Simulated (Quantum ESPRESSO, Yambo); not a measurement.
# Te2W (2H monolayer): G0W0 with Yambo, start to end, part 2 of 3

How does a plane-wave GW calculation on Te2W (2H monolayer) run from the first input to the gap?

Quantum ESPRESSO 7.5 and Yambo 5.3.0; PBE and many-body steps on it, plane waves. Known limits of the many-body steps: not at the basis limit; no spin-orbit coupling.

So far. Step 2 (Ground state): The gap is direct, at (0.333, 0.333, 0.000). Step 3 (Bands along the symmetry lines): The gap is 1.052 eV, as in the run before at this level.

## Step 4: Empty states on the mesh, 6×6×1 mesh, 118 bands

Level of this step: DFT, PBE, plane waves, norm-conserving pseudopotentials (Quantum ESPRESSO).

The sums over transitions need many empty states on a uniform mesh; this step solves for them.

pw.in

```
&control
  calculation = 'nscf'
  prefix = 'x'
  outdir = 'o'
  pseudo_dir = 'pseudo'
/
&system
  ibrav = 0
  nat = 3
  ntyp = 2
  ecutwfc = 88.0
  nbnd = 118
  force_symmorphic = .true.
/
&electrons
  conv_thr = 1e-9
  electron_maxstep = 80
  diago_full_acc = .true.
  diago_thr_init = 5e-6
/
ATOMIC_SPECIES
  W 183.84 W.upf
  Te 127.6 Te.upf
CELL_PARAMETERS angstrom
  3.5631812421 -0.0000000000 0.0000000000
  -1.7815906210 3.0858054739 0.0000000000
  0.0000000000 0.0000000000 17.0000000000
ATOMIC_POSITIONS crystal
  W 0.3333333333 0.6666666667 0.5000000000
  Te 0.6666666667 0.3333333333 0.6068176499
  Te 0.6666666667 0.3333333333 0.3931823501
K_POINTS automatic
  6 6 1 0 0 0
```

Started as:

```sh
OMP_NUM_THREADS=1 mpirun -n 4 pw.x -nk 4 -in pw.in > pw.out
```

Output:

```text
[banner, memory and clock lines left out]
Program PWSCF v.7.5 starts

     Atomic positions and unit cell read from directory:
     o/x.save/

     Message from routine setup:
     using ibrav=0 with symmetry is DISCOURAGED, use correct ibrav instead

     G-vector sticks info

     bravais-lattice index     =            0
     lattice parameter (alat)  =       6.7334  a.u.
     unit-cell volume          =    1261.3975 (a.u.)^3
     number of atoms/cell      =            3
     number of atomic types    =            2
     number of electrons       =        62.00
     number of Kohn-Sham states=          118
     kinetic-energy cutoff     =      88.0000  Ry
     charge density cutoff     =     352.0000  Ry
     Exchange-correlation= PBE
                           (   1   4   3   4   0   0   0)

     celldm(1)=   6.733437  celldm(2)=   0.000000  celldm(3)=   0.000000
     celldm(4)=   0.000000  celldm(5)=   0.000000  celldm(6)=   0.000000

     crystal axes: (cart. coord. in units of alat)
               a(1) = (   1.000000  -0.000000   0.000000 )
               a(2) = (  -0.500000   0.866025   0.000000 )
               a(3) = (   0.000000   0.000000   4.771017 )

     reciprocal axes: (cart. coord. in units 2 pi/alat)
               b(1) = (  1.000000  0.577350 -0.000000 )
               b(2) = (  0.000000  1.154701 -0.000000 )
               b(3) = ( -0.000000 -0.000000  0.209599 )
     Pseudo is Norm-conserving + core correction, Zval = 14.0
     Generated using ONCVPSP code by D. R. Hamann
     Using radial grid of 1396 points,  8 beta functions with:
     Pseudo is Norm-conserving + core correction, Zval = 24.0
     Generated using ONCVPSP code by D. R. Hamann
     Using radial grid of 1294 points,  8 beta functions with:
     W                14.00   183.84000     W ( 1.00)
     Te               24.00   127.60000     Te( 1.00)

     12 Sym. Ops. (no inversion) found

   Cartesian axes

     site n.     atom                  positions (alat units)
         1        W      tau(   1) = (  -0.0000000   0.5773503   2.3855087  )
         2        Te     tau(   2) = (   0.5000000   0.2886751   2.8951376  )
         3        Te     tau(   3) = (   0.5000000   0.2886751   1.8758799  )

     number of k points=     7
                       cart. coord. in units 2pi/alat
        k(    1) = (   0.0000000   0.0000000   0.0000000), wk =   0.0555556
        k(    2) = (   0.0000000   0.1924501   0.0000000), wk =   0.3333333
        k(    3) = (   0.0000000   0.3849002   0.0000000), wk =   0.3333333
        k(    4) = (   0.0000000  -0.5773503   0.0000000), wk =   0.1666667
        k(    5) = (   0.1666667   0.2886751   0.0000000), wk =   0.3333333
        k(    6) = (   0.1666667   0.4811252   0.0000000), wk =   0.6666667
        k(    7) = (   0.3333333   0.5773503   0.0000000), wk =   0.1111111

     Dense  grid:   140513 G-vectors     FFT dimensions: (  45,  45, 192)

     The potential is recalculated from file :
     o/x.save/charge-density

     Starting wfcs are   36 randomized atomic wfcs +   82 random wfcs

     Band Structure Calculation

     End of band structure calculation

          k = 0.0000 0.0000 0.0000 ( 17489 PWs)   bands (ev):

  -156.3915-156.3915-106.4379-106.4379-106.4379-106.4379-106.3765-106.3764
   -71.1047 -35.2972 -35.2812 -35.2812 -33.7290 -33.7290 -33.7190 -33.7190
   -33.6732 -33.6732 -33.6637 -33.6623 -33.6623 -33.6554 -10.0617  -8.9131
    -2.6471   0.9335   1.0931   1.0931   1.9904   1.9904   2.3958   5.9124
[...]
[... 3 further rows ...]
[...]
33.0127  33.9082  33.9082  34.5739  34.7265  34.7266

          k = 0.0000 0.1925 0.0000 ( 17517 PWs)   bands (ev):

  -156.3915-156.3915-106.4380-106.4380-106.4380-106.4379-106.3765-106.3764
[...]
[... 3 further rows ...]
[...]
33.7481  33.7939  33.9738  34.0242  34.1881  35.0723

          k = 0.0000 0.3849 0.0000 ( 17580 PWs)   bands (ev):

  -156.3915-156.3915-106.4381-106.4381-106.4380-106.4380-106.3765-106.3764
[...]
22.8952  22.9865  23.3474  23.4465  24.0132  24.4998  24.7969  25.0285
     [... 3 further rows ...]
    32.3873  32.6428  32.6835  32.7433  33.2107  33.2891  33.8117  34.0184
    34.3019  34.3760  34.6950  34.9495  35.3114  35.3739

          k = 0.0000-0.5774 0.0000 ( 17584 PWs)   bands (ev):

     [... further k-points ...]

     highest occupied, lowest unoccupied level (ev):     2.9039    3.9555

     XML data file, pseudopotentials, collected wavefunctions
```

It took 64 s on 4 MPI ranks of Arm Neoverse V1, shared host; peak memory 1.1 GiB; 4.3 min of CPU time.

This step gave:

| Quantity | Value |
| --- | --- |
| gap | 1.052 eV |
| k of the valence top | 0.3333, 0.3333, 0 |
| k of the conduction bottom | 0.3333, 0.3333, 0 |
| least direct gap | 1.052 eV |
| k points computed | 7 |
| lowest point of the top converged band, above the valence top | 31.82 eV |

On this mesh the gap is 1.052 eV.

## Step 5: Conversion and set-up

This step: Yambo 5.3.0; conversion and set-up on PBE, plane waves, norm-conserving pseudopotentials.

The states are converted to the many-body program's format and the q mesh is built.

Started as:

```sh
(cd o/x.save; p2y > p2y.log; mv SAVE ../..); yambo > setup.log
```

Output:

```text
 Yambo, version 5.3.0

 [02] CORE Variables Setup
 =========================

  [02.01] Unit cells
  ==================

  Cell kind             :  HCP
  Atoms in the cell     :  W  Te
  number of W  atoms    :  1
  number of Te atoms    :  2

  List of atomic masses
  Mass of W     :  183.8400
  Mass of Te    :  127.6000

  List of atomic coordinates    : [cc]
  W1       : -0.27368E-09   3.8876       16.063      order 1
  Te1       :   3.36672   1.94378  19.49423  order 2
  Te2       :   3.36672   1.94378  12.63112  order 3

  Alat factors          :   6.73344   5.83133  32.12534 [a.u.]
  Direct lattice volume :   1261.40    [a.u.]
  Direct lattice vectors:  A[ 1 ]  A[ 2 ]  A[ 3 ]
   A[ 1 ]:  1.000000 -0.000000  0.000000  [iru]
   6.733437 -0.000000  0.000000  [cc]
   A[ 2 ]: -0.500000  1.000000  0.000000  [iru]
  -3.366718  5.831327  0.000000  [cc]
   A[ 3 ]:  0.000000  0.000000  1.000000  [iru]
    0.00000   0.00000  32.12534  [cc]

  Recip. lattice volume :  0.196647 [a.u.]
  Recip. lattice vectors:  B[ 1 ]  B[ 2 ]  B[ 3 ]
   B[ 1 ]:  1.000000  0.500000  0.000000  [iku]
   0.933132  0.538744 -0.000000  [cc]
   B[ 2 ]:  0.000000  1.000000  0.000000  [iku]
   0.000000  1.077488 -0.000000  [cc]
   B[ 3 ]:  0.000000  0.000000  1.000000  [iku]
  -0.000000 -0.000000  0.195583  [cc]

  [02.02] Symmetries
  ==================

  Inversion symmetry    : yes
  Spatial inversion     : no
  Inversion index       :  13
  K-space Time-reversal : yes
  Magnetic symmetries   : no
  Time-reversal derived K-space symmetries:  13  24
  Group table correct   : yes
  Symmetries units      :  [cc]

   [S  1]:   1.0000       0.0000       0.0000     -0.94273E-16   1.0000       0.0000       0.0000       0.0000       1.0000
   [S  2]:  -1.0000       0.0000       0.0000      0.32407E-10   1.0000       0.0000       0.0000       0.0000      -1.0000
   [S  3]: -0.500000  0.866025  0.000000 -0.866025 -0.500000  0.000000  0.000000  0.000000  1.000000
[...]
[S  9]: -0.500000 -0.866025  0.000000  0.866025 -0.500000  0.000000  0.000000  0.000000 -1.000000
   [S 10]: -0.500000  0.866025  0.000000 -0.866025 -0.500000  0.000000  0.000000  0.000000 -1.000000
     [... 12 further rows ...]
   [S*23]: -0.500000 -0.866025 -0.000000 -0.866025  0.500000 -0.000000 -0.000000 -0.000000 -1.000000
   [S*24]: -0.500000  0.866025 -0.000000  0.866025  0.500000 -0.000000 -0.000000 -0.000000 -1.000000

  [02.03] Reciprocal space
  ========================

  nG shells         :   6380
  nG charge         :  140513
  nG WFs            :  21087
  nC WFs            :  17622
  G-vecs. in first 80 shells:  [ Number ]
     1    3    5    7    9   11   17   29   41
    43   55   67   69   81   83   95  107  109
   115  127  139  151  153  165  177  189  201
[...]
777   789   801   803   815   827   851   863
  ...
  Shell energy in first 80 shells:  [ mHa ]
[...]
K/Q-points units:
  rlu = crystal or reduced units; cc = cartesian coordinates; iku = interal k-units

  K [1]          [rlu]:  0.000000  0.000000  0.000000
         WF components:  17489
  K [2]          [rlu]:  0.000000  0.166667  0.000000
         WF components:  17517
  K [3]          [rlu]:  0.000000  0.333333  0.000000
         WF components:  17580
  K [4]          [rlu]:  0.000000 -0.500000  0.000000
         WF components:  17584
  K [5]          [rlu]:  0.166667  0.166667  0.000000
         WF components:  17576
  K [6]          [rlu]:  0.166667  0.333333  0.000000
         WF components:  17615
  K [7]          [rlu]:  0.333333  0.333333  0.000000
         WF components:  17622

  [02.05] Energies & Occupations
  ==============================

  [X] === General ===
  [X] Electronic Temperature                        :  0.000000  0.000000 [eV K]
  [X] Bosonic    Temperature                        :  0.000000  0.000000 [eV K]
  [X] Finite Temperature mode                       : no
  [X] El. density                                   :  0.33169E+24 [cm-3]
  [X] Fermi Level                                   :  2.903854 [eV]

  [X] === Gaps and Widths ===
  [X] Conduction Band Min                           :  1.051632 [eV]
  [X] Valence Band Max                              :  0.000000 [eV]
  [X] Filled Bands                                  :  31
  [X] Empty Bands                                   :   32  118
  [X] Direct Gap                                    :  1.051632 [eV]
  [X] Direct Gap localized at k                     :   7
  [X] Indirect Gap                                  :  1.051632 [eV]
  [X] Indirect Gap between kpts                     :   7   7
  [X] Last valence band width                       :  0.859828 [eV]
  [X] 1st conduction band width                     :  1.956923 [eV]

  E @ K [1]:  [eV]
  -159.2953 -159.2953 -109.3418 -109.3418 -109.3418 -109.3418 -109.2803 -109.2803
[...]
occ @ K [1]
[...]
E @ K [2]:  [eV]
[...]
occ @ K [2]
[...]
E @ K [3]:  [eV]
[...]
occ @ K [3]
[...]
E @ K [4]:  [eV]
[...]
occ @ K [4]
[...]
E @ K [5]:  [eV]
[...]
occ @ K [5]
[...]
E @ K [6]:  [eV]
[...]
occ @ K [6]
[...]
E @ K [7]:  [eV]
[...]
occ @ K [7]
[...]
0.000000  0.000000  0.000000  0.000000  0.000000  0.000000  0.000000  0.000000
   0.000000  0.000000  0.000000  0.000000  0.000000  0.000000  0.000000  0.000000

 [03] Transferred momenta grid and indexing
 ==========================================

 IBZ Q-points                                      :   7
 BZ  Q-points                                      :   36

 K/Q-points units:
 rlu = crystal or reduced units; cc = cartesian coordinates; iku = interal k-units

 Q [1]          [rlu]:  0.000000  0.000000  0.000000
 Q [2]          [rlu]: -0.18143E-16  0.16667       0.0000
 Q [3]          [rlu]: -0.36286E-16  0.33333       0.0000
 Q [4]          [rlu]:  0.54429E-16 -0.50000       0.0000
 Q [5]          [rlu]:  0.166667  0.166667  0.000000
 Q [6]          [rlu]:  0.166667  0.333333  0.000000
 Q [7]          [rlu]:  0.333333  0.333333  0.000000

  [03.01] X indexes
  =================

   [03.01.01] Sigma indexes
   ========================

 [06] Game Over & Game summary
```

(Part 2 of 3 ends here.)

[Paths, hosts, dates, memory and timing lines, banners, echoed tables and standing remarks are left out of the program output.]

[Logs are printed without paths, hosts, clocks, repeated set-up lines and the standing remarks that a program may print on its own settings, such as how far it seeks lower states.]

[Runs of the session that timed out or met a known fault of the program may be left out.]

[Hosts, paths, dates, database ids (printed as entryN), source tags and the programs' standing remarks are cut or masked in the printed files.]
